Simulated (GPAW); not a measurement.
TlCl (honeycomb monolayer), treated twice.

The cell holds 2 atoms: 1 Tl and 1 Cl. Its edges and angles: a = 3.901 Å, b = 3.901 Å, c = 11.400 Å, α = 90.0°, β = 90.0°, γ = 120.0°. Vacuum lies along c.

```
Tl Cl
1.0
     3.90093    0.00000    0.00000
    -1.95046    3.37830    0.00000
     0.00000    0.00000   11.40000
Tl Cl
1 1
Direct
  0.33333 0.66667 0.42833
  0.66667 0.33333 0.57180
```

The structure was relaxed with LDA. The runs that relaxed it are not among those shown. Spin-orbit coupling is left out unless a run names it.

The first (GPAW, one-shot HSE06 on LDA, PAW, 6×6×1 mesh, static) moved the gap on the mesh from 3.22 eV to 4.09 eV.

**Question.** What gap does the second give (GPAW, one-shot Hartree-Fock on LDA, PAW, 6×6×1 mesh, static)?

9.18 eV, that is +5.09 eV from the first. Without screening, exchange opens the gap far too much.

Wall times in the study that this comes from, which may hold more runs than are used here (GPAW, TlCl, 2 atoms, cutoff 450 eV), all on 4 MPI ranks of Intel Xeon Platinum 8488C (Sapphire Rapids), shared host:

| run | level | k-mesh | wall time |
| --- | --- | --- | --- |
| SCF | LDA | 9×9×1 | 5.1 s |
| hybrid levels | HSE06 on LDA | 6×6×1 | 4.1 s |
| hybrid levels | Hartree-Fock on LDA | 6×6×1 | 4.3 s |

Each time is that of one step. Some steps read the files of earlier runs, which need not all be listed here.

[Paths, hosts, dates, memory and timing lines, banners, echoed tables and standing remarks are left out of the program output.]

[Logs are printed without paths, hosts, clocks, repeated set-up lines and the standing remarks that a program may print on its own settings, such as how far it seeks lower states.]

[Runs of the session that timed out or met a known fault of the program may be left out.]

[Hosts, paths, dates, database ids (printed as entryN), source tags and the programs' standing remarks are cut or masked in the printed files.]
